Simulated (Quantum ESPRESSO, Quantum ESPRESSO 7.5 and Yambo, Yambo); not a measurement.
**Quasiparticle gap of BiSCl (2H monolayer (Janus)) in Yambo**

Aim: the G0W0 gap of BiSCl (2H monolayer (Janus)) on PBE with spin-orbit coupling, step by step.

Calculated with Quantum ESPRESSO 7.5 and Yambo 5.3.0; PBE and many-body steps on it, plane waves.

Most raw output is cut from this account.

## (1) Starting point

The cell holds 3 atoms: 1 Bi, 1 S and 1 Cl. Its edges and angles: a = 3.927 Å, b = 3.927 Å, c = 15.000 Å, α = 90.0°, β = 90.0°, γ = 120.0°. Vacuum lies along c.

The structure was relaxed with PBE. The runs that relaxed it are not among those shown.

## (2) Ground state

This step: Quantum ESPRESSO 7.5; DFT, PBE with spin-orbit coupling, plane waves, norm-conserving pseudopotentials.

The ground-state density comes first.

File pw.in:

```
&control
  calculation = 'scf'
  prefix = 'x'
  outdir = 'o'
  pseudo_dir = 'pseudo'
/
&system
  ibrav = 0
  nat = 3
  ntyp = 3
  ecutwfc = 76.0
  nbnd = 46
  force_symmorphic = .true.
  noncolin = .true.
  lspinorb = .true.
/
&electrons
  conv_thr = 1e-10
  electron_maxstep = 80
  mixing_beta = 0.5
/
ATOMIC_SPECIES
  Bi 208.98 Bi.upf
  S 32.06 S.upf
  Cl 35.45 Cl.upf
CELL_PARAMETERS angstrom
  3.9265584558 0.0000000000 0.0000000000
  -1.9632792279 3.4004993721 0.0000000000
  0.0000000000 0.0000000000 15.0000000000
ATOMIC_POSITIONS crystal
  Bi 0.3333333333 0.6666666667 0.5082827954
  S 0.6666666667 0.3333333333 0.6117326686
  Cl 0.6666666667 0.3333333333 0.3799845359
K_POINTS automatic
  9 9 1 0 0 0
```

The run is started by

```bash
$ OMP_NUM_THREADS=1 mpirun -n 4 pw.x -nk 4 -in pw.in > pw.out
```

Wall time 89 s (4 MPI ranks of Arm Neoverse V2, shared host); peak memory 1.5 GiB; 5.9 min of CPU time.

This step gave:

| Property | Result |
| --- | --- |
| total energy | -7074.6614 eV |
| gap | 1.757 eV |
| k of the valence top | 0.1111, 0.1111, 0 |
| k of the conduction bottom | 0, 0, 0 |
| least direct gap | 2.032 eV |

The gap is indirect, with the least direct gap 0.28 eV higher.

## (3) Bands along the symmetry lines

Levels along a band path, at the cheap level, show where the edges lie and whether the meshes to come will hold them.

File pw.in:

```
&control
  calculation = 'bands'
  prefix = 'x'
  outdir = 'o'
  pseudo_dir = 'pseudo'
/
&system
  ibrav = 0
  nat = 3
  ntyp = 3
  ecutwfc = 76.0
  nbnd = 48
  force_symmorphic = .true.
  noncolin = .true.
  lspinorb = .true.
/
&electrons
  conv_thr = 1e-9
  electron_maxstep = 80
  diago_full_acc = .true.
  diago_thr_init = 5e-6
/
ATOMIC_SPECIES
  Bi 208.98 Bi.upf
  S 32.06 S.upf
  Cl 35.45 Cl.upf
CELL_PARAMETERS angstrom
  3.9265584558 0.0000000000 0.0000000000
  -1.9632792279 3.4004993721 0.0000000000
  0.0000000000 0.0000000000 15.0000000000
ATOMIC_POSITIONS crystal
  Bi 0.3333333333 0.6666666667 0.5082827954
  S 0.6666666667 0.3333333333 0.6117326686
  Cl 0.6666666667 0.3333333333 0.3799845359
K_POINTS crystal
  25
  0.00000000 0.00000000 0.00000000 1
  0.06250000 0.00000000 0.00000000 1
  0.12500000 0.00000000 0.00000000 1
  0.18750000 0.00000000 0.00000000 1
  0.25000000 0.00000000 0.00000000 1
  0.31250000 0.00000000 0.00000000 1
  0.37500000 0.00000000 0.00000000 1
  0.43750000 0.00000000 0.00000000 1
  0.50000000 0.00000000 0.00000000 1
  0.47916667 0.04166667 0.00000000 1
  0.45833333 0.08333333 0.00000000 1
  0.43750000 0.12500000 0.00000000 1
  0.41666666 0.16666666 0.00000000 1
  0.39583333 0.20833333 0.00000000 1
  0.37500000 0.25000000 0.00000000 1
  0.35416666 0.29166666 0.00000000 1
  0.33333333 0.33333333 0.00000000 1
  0.29166666 0.29166666 0.00000000 1
  0.25000000 0.25000000 0.00000000 1
  0.20833333 0.20833333 0.00000000 1
  0.16666666 0.16666666 0.00000000 1
  0.12500000 0.12500000 0.00000000 1
  0.08333333 0.08333333 0.00000000 1
  0.04166667 0.04166667 0.00000000 1
  0.00000000 0.00000000 0.00000000 1
```

The job ended after 66 s (4 MPI ranks; peak memory 1 GiB).

Numbers from this step:

| Property | Result |
| --- | --- |
| gap | 1.749 eV |
| k of the valence top | 0.125, 0.125, 0 |
| k of the conduction bottom | 0, 0, 0 |
| least direct gap | 2.013 eV |

The gap is 1.749 eV, −0.008 eV from the run before at this level.

The electronic bands at the labelled points (eV, zero at the top of the highest filled band):

```tsv
point	band 33	band 34	band 35	band 36	band 37	band 38	band 39	band 40
Γ	-0.51	-0.51	-0.44	-0.44	1.75	1.75	3.55	3.55
halfway	-0.83	-0.83	-0.23	-0.16	1.99	2.24	3.54	3.89
M	-0.92	-0.92	-0.56	-0.56	2.06	2.06	3.61	3.61
halfway	-0.71	-0.67	-0.46	-0.39	2.13	2.60	3.25	4.29
K	-0.63	-0.58	-0.38	-0.32	1.99	2.73	3.35	4.83
halfway	-0.89	-0.86	-0.10	-0.04	2.24	2.44	3.43	3.94
Γ	-0.51	-0.51	-0.44	-0.44	1.75	1.75	3.55	3.55
```

## (4) Empty states on the mesh, 9×9×1 mesh, 166 bands

The sums over transitions need many empty states on a uniform mesh; this step solves for them.

File pw.in:

```
&control
  calculation = 'nscf'
  prefix = 'x'
  outdir = 'o'
  pseudo_dir = 'pseudo'
/
&system
  ibrav = 0
  nat = 3
  ntyp = 3
  ecutwfc = 76.0
  nbnd = 166
  force_symmorphic = .true.
  noncolin = .true.
  lspinorb = .true.
/
&electrons
  conv_thr = 1e-9
  electron_maxstep = 80
  diago_full_acc = .true.
  diago_thr_init = 5e-6
/
ATOMIC_SPECIES
  Bi 208.98 Bi.upf
  S 32.06 S.upf
  Cl 35.45 Cl.upf
CELL_PARAMETERS angstrom
  3.9265584558 0.0000000000 0.0000000000
  -1.9632792279 3.4004993721 0.0000000000
  0.0000000000 0.0000000000 15.0000000000
ATOMIC_POSITIONS crystal
  Bi 0.3333333333 0.6666666667 0.5082827954
  S 0.6666666667 0.3333333333 0.6117326686
  Cl 0.6666666667 0.3333333333 0.3799845359
K_POINTS automatic
  9 9 1 0 0 0
```

Run time: 3.7 min. Hardware: 4 MPI ranks; peak memory 2.1 GiB; 15 min of CPU time.

This step gave:

```yaml
gap: 1.757 eV
k_of_the_valence_top: 0.1111, 0.1111, 0
k_of_the_conduction_bottom: 0, 0, 0
least_direct_gap: 2.032 eV
k_points_computed: 12
lowest_point_of_the_top_converged_band_above_the_valence_top: 27.61 eV
```

On this mesh the gap is 1.757 eV.

## (5) Conversion and set-up

This step: Yambo 5.3.0; conversion and set-up on PBE with spin-orbit coupling, plane waves, norm-conserving pseudopotentials.

The states are converted to the many-body program's format and the q mesh is built.

The run is started by

```bash
$ (cd o/x.save; p2y > p2y.log; mv SAVE ../..); yambo > setup.log
```

## (6) Screening and self-energy, 9×9×1 mesh, 166 bands, screening to 74.8 eV

Now the one-shot GW correction: screening in the RPA, then the self-energy of the levels asked for.

This step: G0W0 on PBE with spin-orbit coupling, plane waves, norm-conserving pseudopotentials.

File gw3.in:

```
HF_and_locXC
gw0
dyson
ppa
em1d
rim_cut
rim_w
RandQpts= 3000000
RandGvec= 100 RL
CUTGeo= "slab z"
RandGvecW= 9 RL
EXXRLvcs= 76 Ry
VXCRLvcs= 304 Ry
Chimod= "HARTREE"
% BndsRnXp
 1 | 166 |
%
NGsBlkXp= 5.5 Ry
% LongDrXp
 1 | 1 | 0 |
%
% GbndRnge
 1 | 166 |
%
DysSolver= "n"
ExtendOut
PPAPntXp= 27.21138 eV
% QPkrange
 6 | 6 | 33 | 40 |
 1 | 1 | 33 | 40 |
%
```

The run is started by

```bash
$ OMP_NUM_THREADS=1 mpirun -n 4 yambo -F gw3.in -J gw3 -C gw3 > gw3.log
```

Numbers from this step:

```yaml
g0w0_gap_on_the_points_computed: 3.092 eV
starting_gap_on_the_mesh: 1.757 eV
k_of_the_valence_top: 0.1111, 0.1111, 0
k_of_the_conduction_bottom: 0, 0, 0
least_direct_g0w0_gap_on_the_computed_points: 3.383 eV
z_at_the_valence_top: 0.7593
z_at_the_conduction_bottom: 0.7890
```

The gap on the mesh goes from 1.76 eV to 3.09 eV, a correction of +1.33 eV.

Limits: finite bands, cutoff and mesh. v1 is the top filled band, c1 the lowest empty one. The levels before and after the correction (eV, zero at the valence-band top of each column):

```tsv
	conduction bottom	valence top
Kohn-Sham	1.76	0.00
G0W0	3.09	0.00
```

```tsv
	level	energy (eV)
Kohn-Sham	Γ v3	-0.504
Kohn-Sham	Γ v2-v1	-0.434
Kohn-Sham	Γ c1-c2	1.757
Kohn-Sham	Γ c3	3.559
Kohn-Sham	(0.111 0.111 0) v3	-0.766
Kohn-Sham	(0.111 0.111 0) v2	-0.034
Kohn-Sham	(0.111 0.111 0) v1	0.000
Kohn-Sham	(0.111 0.111 0) c1	2.032
Kohn-Sham	(0.111 0.111 0) c2	2.262
Kohn-Sham	(0.111 0.111 0) c3	3.568
G0W0	Γ v3	-0.554
G0W0	Γ v2-v1	-0.504
G0W0	Γ c1-c2	3.092
G0W0	Γ c3	4.891
G0W0	(0.111 0.111 0) v3	-0.925
G0W0	(0.111 0.111 0) v2	-0.047
G0W0	(0.111 0.111 0) v1	0.000
G0W0	(0.111 0.111 0) c1	3.383
G0W0	(0.111 0.111 0) c2	3.647
G0W0	(0.111 0.111 0) c3	4.888
```

## (7) Where the time went

Times are wall times on the hardware named with each run, good to a factor of about two.

```tsv
step	time	memory (GiB)
ground state	89 s	1.5
bands along the symmetry lines	66 s	1
empty states on the mesh	3.7 min	2.1
```

## (8) Outcome

| Property | Result |
| --- | --- |
| PBE gap | 1.75 eV, indirect |
| G0W0 gap on the mesh | 3.09 eV |
| GW settings | 9×9×1 mesh, 166 bands, screening to 74.8 eV, Godby-Needs plasmon pole |
| known limits | not at the basis limit |

**Reading.** G0W0 moves the gap on the mesh from 1.76 eV to 3.09 eV (+1.33 eV), with Z of 0.76 and 0.79 at the edges. Only 2 of the mesh's irreducible points were corrected, so a valley elsewhere could overtake. The dearest step here is «screening and self-energy». Bands and cutoff are finite, so the gap is not at the basis limit. The miss can reach some tenths of an eV and take either sign; the mesh is an error of its own. In the G0W0 run levels were corrected at 2 k points alone, so a gap called «on the mesh» is the least over those, and an edge elsewhere would be missed.

[Paths, hosts, dates, memory and timing lines, banners, echoed tables and standing remarks are left out of the program output.]

[Logs are printed without paths, hosts, clocks, repeated set-up lines and the standing remarks that a program may print on its own settings, such as how far it seeks lower states.]

[Runs of the session that timed out or met a known fault of the program may be left out.]

[Hosts, paths, dates, database ids (printed as entryN), source tags and the programs' standing remarks are cut or masked in the printed files.]
